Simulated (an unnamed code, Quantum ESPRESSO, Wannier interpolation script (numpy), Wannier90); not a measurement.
# 1T MoSe2 monolayer: intrinsic spin Hall effect, part 3 of 3

Wanted: a Wannier model of 1T MoSe2 monolayer with spin–orbit coupling and its spin Hall conductivity.

Quantum ESPRESSO and Wannier90; PBE, plane waves, spinors with spin–orbit coupling; Wannier interpolation.

So far. Step 4 (The state with spin–orbit coupling): The run, held to time reversal, converged; its Fermi energy lies at 2.71 eV on this program's zero.

## 10. Sums over the zone

Level of this step: Wannier interpolation of PBE plane-wave DFT on spinors with spin-orbit coupling, PseudoDojo norm-conserving fully relativistic potentials; rigid bands, intrinsic parts (Wannier interpolation script (numpy)).

Now the model is summed over the zone. Several meshes show the convergence; the finer ones use the symmetry of the state to skip equivalent points.

A script takes Wannier90's subspace and gauge as they are, with no iterations of its own, and reads the exact spin matrices. Pairs of states closer than 0.02 eV are damped in the spin and orbital sums (the key broadening serves the optics alone). Meshes are rounded to multiples of the Wannier mesh, and the results are averaged over the point group, which imposes its zeros and equalities. The cell holds 16.2 Å along the normal, vacuum included. Logs give S/cm of that cell; tables and results give the sheet's conductance, and components with a current or field along the normal have no meaning.

The input, berry.in:

```
seed = w
model = wannier90
reduce_mesh = true
fermi_energy = 2.73292
temperature = 100
threads = 4
meshes = 60 60 1  125 125 1  185 185 1
outer_window = -12.53 24.07
frozen_window = -12.53 5.81
broadening = 0.05
```

Run with:

```bash
> python berry.py berry.in
```

Output:

```text
Wannier interpolation of Berry-phase quantities

 bands 94, functions 28, k-points 25 (5 5 1), neighbours 8
 states in the outer window: 82 to 92; frozen: 24 to 26
 subspace: Omega_I = 34.5821 A^2 [...]; least singular value of the projections 2.59e-01; [...]; share on the trial orbitals 0.9613
 total spread 44.7133 A^2
   n      centre (A)                     spread (A^2)
   1    0.0000    0.0000    8.0800     2.6158
   2    0.0000    0.0000    8.0800     2.6158
   3    0.0000    0.0000    8.0800     1.4512
   4    0.0000    0.0000    8.0800     1.4512
   5    0.0000    0.0000    8.0800     1.3413
   6    0.0000    0.0000    8.0800     1.3413
[...]
sums are averaged over 24 operations of the point group (12 with time reversal)
 model ready after 1 s

 anomalous Hall conductivity at the Fermi level (S/cm)
   mesh            T = 0: yz          zx          xy    |  T: yz          zx          xy       seconds   points summed
   60   60    1          0.0         0.0         0.0  |         0.0         0.0         0.0       2.4      3600
  125  125    1          0.0         0.0         0.0  |         0.0         0.0         0.0       1.6      1625
  185  185    1          0.0         0.0         0.0  |         0.0         0.0         0.0       3.2      3325
 mesh 60 60 1: spin Hall z:xy x:yz y:zx    -224.3      -4.0       9.1; orbital     284.5      41.1     787.6; Nernst   0.000   0.000   0.000
 mesh 125 125 1: spin Hall z:xy x:yz y:zx    -230.2      -4.0       9.4; orbital     288.2      41.2     785.1; Nernst   0.000   0.000   0.000
 mesh 185 185 1: spin Hall z:xy x:yz y:zx    -229.7      -4.0       9.4; orbital     287.4      41.2     785.9; Nernst   0.000   0.000   0.000
 largest part removed by the averaging on the shifted mesh 60 60 1 (noise of model and mesh): ahc 0, shc 3, ohc 5

 at the Fermi level, T = 100 K: states below 18.146, density of states 1.687 /eV a cell
[...]
plasma energies xx yy zz (eV):    2.263    2.263    0.000
[...]
spin Hall conductivity ((hbar/e) S/cm); rows current, columns field
   x       -16.0        0.0        0.0
             0.0       16.0       -4.0
             0.0       -9.4        0.0
   y         0.0       16.0        4.0
            16.0        0.0        0.0
             9.4        0.0        0.0
   z         0.0     -229.7        0.0
           229.7        0.0        0.0
             0.0        0.0        0.0
 orbital (atom-centred) Hall conductivity ((hbar/e) S/cm); rows current, columns field
   x       133.9        0.0        0.0
             0.0     -133.9       41.2
             0.0     -785.9        0.0
   y         0.0     -133.9      -41.2
          -133.9        0.0        0.0
           785.9        0.0        0.0
   z         0.0      287.4        0.0
          -287.4        0.0        0.0
             0.0        0.0        0.0
[...]
done after 8 s
```

Wall time 8.7 s (4 threads of Intel Xeon at 2.70GHz, shared host); peak memory 0.19 GiB; 22 s of CPU time.

The coarse mesh showed a gap, so the Fermi energy was left as typed; on the dense mesh the bands cross it and the electron count is off, so these sums are not taken as properties.

Numbers from this step:

```
least singular value of the projections            : 0.2593
miss along the path near the Fermi energy, r.m.s.  : 0.0416 eV
miss along the path near the Fermi energy, largest : 0.1694 eV
```

## 11. Spin Hall conductivity by postw90

postw90 gives one component by its own formula, as a check of size and sign.

The input, w.win:

```
(the same file with)
berry = true
berry_task = shc
shc_method = qiao
berry_kmesh = 55 55 1
shc_alpha = 1
shc_beta = 2
shc_gamma = 3
kubo_adpt_smr = false
kubo_smr_fixed_en_width = 0.05
fermi_energy_min = 1.7329
fermi_energy_max = 3.7329
fermi_energy_step = 0.1
```

Run with:

```bash
> OMP_NUM_THREADS=1 mpirun -n 4 postw90.x w > shc.out
```

Output:

```text
[excerpt: banners, tables of k-points and intermediate centres left out]
                                    SYSTEM
                                    ------
                              Lattice Vectors (Ang)
                    a_1     3.285519   0.000000  -0.000000
                    a_2    -1.642760   2.845343   0.000000
                    a_3    -0.000000   0.000000  16.160000
                   Unit Cell Volume:     151.07062  (Ang^3)
                        Reciprocal-Space Vectors (Ang^-1)
                    b_1     1.912387   1.104117   0.000000
                    b_2    -0.000000   2.208235  -0.000000
                    b_3     0.000000   0.000000   0.388811
 *----------------------------------------------------------------------------*
 |   Site       Fractional Coordinate          Cartesian Coordinate (Ang)     |
 +----------------------------------------------------------------------------+
 | mo   1   0.00000   0.00000   0.50000   |    0.00000   0.00000   8.08000    |
 | se   1   0.33333   0.66667   0.60649   |   -0.00000   1.89690   9.80082    |
 | se   2   0.66667   0.33333   0.39351   |    1.64276   0.94845   6.35918    |
 *----------------------------------------------------------------------------*
 *-------------------------------- POSTW90 -----------------------------------*
 |  Number of Wannier Functions               :                28             |
 |  Number of electrons per state             :                 1             |
 |  Scissor shift applied to conduction bands :             0.000             |
 |  Number of valence bands                   :       not defined             |
 |  Fermi energy     :      21 steps from    1.733 to    3.733 eV             |
 |  Output verbosity (1=low, 5=high)          :                 1             |
[... cut ...]
 | Completeness relation is fully satisfied [Eq. (B1), PRB 56, 12847 (1997)]  |
 +----------------------------------------------------------------------------+
 |                  b_k Vectors (Ang^-1) and Weights (Ang^2)                  |
 |                  ----------------------------------------                  |
 |            No.         b_k(x)      b_k(y)      b_k(z)        w_b           |
 |            ---        --------------------------------     --------        |
 +----------------------------------------------------------------------------+
 |                           b_k Directions (Ang^-1)                          |
 |                           -----------------------                          |
 |            No.           x           y           z                         |
 |            ---        --------------------------------                     |
 +----------------------------------------------------------------------------+
 Reading restart information from file w.chk :
 written on   at 21:13:53 ... done
 Reading overlaps from w.mmn in get_AA_R
 Computed and read Wannier centres different. This can happen for guiding_centres=T
 Reading spin matrices from w.spn in get_SS_R : Created
 Reading spin matrices from w.spn in get_SHC_R : Created
 Reading overlaps from w.mmn in get_SHC_R
 Properties calculated in module  b e r r y
   * Spin Hall Conductivity
     Qiao's SHC (Phys.Rev.B 98.214402)
     Fermi energy scan
 Calculation started
 Interpolation grid: 55 55 1
 Using fixed smearing
       fixed smearing width    0.050 eV
 Output data files related to Spin Hall conductivity:
   * w-shc-fermiscan.dat
 All done: postw90 exiting
```

Hardware: 4 MPI ranks.

T = 0 K, mesh [55, 55, 1]. The spin Hall conductivity, z:xy by shift of the Fermi energy, zero at the Fermi energy typed for the model:

| shift of the Fermi energy (eV) | spin Hall conductivity, z:xy ((hbar/e) e²/h) |
| --- | --- |
| -1.000 | -0.195 |
| -0.900 | -0.158 |
| -0.800 | -0.171 |
| -0.700 | -0.199 |
| -0.600 | -0.242 |
| -0.500 | -0.312 |
| -0.400 | -0.415 |
| -0.300 | -0.589 |
| -0.200 | -1.00 |
| -0.100 | -1.46 |
| 0.000 | -0.818 |
| 0.100 | -0.251 |
| 0.200 | 0.203 |
| 0.300 | -0.928 |
| 0.400 | -1.61 |
| 0.500 | 0.164 |
| 0.600 | 0.516 |
| 0.700 | 0.808 |
| 0.800 | 1.82 |
| 0.900 | 0.639 |
| 1.000 | 0.337 |

The scan is centred on the Fermi energy typed for the model. At zero temperature and on this coarse mesh it is a rough check.

## 12. Results

| Quantity | Value |
| --- | --- |
| Hall conductivities | none obtained |

What this shows: No Hall value is taken from this chain: the electron count at the typed Fermi energy is off, as told above.

[Logs and program files are shortened in this print: banners, set-up blocks, solver, clock and traceback lines can be left out without a mark of their own.]

[Logs are printed without paths, hosts, clocks, repeated set-up lines and the standing remarks that a program may print on its own settings, such as how far it seeks lower states.]

[Hosts, paths, dates, database ids (printed as entryN), source tags and the programs' standing remarks are cut or masked in the printed files.]

[Where a cell is said to come from a database of computed structures, the database is the Materials Project.]

[Lattice constants of own cells that a recipe calls measured were typed without a cited source.]

[This study's Quantum ESPRESSO runs used version 7.5.]
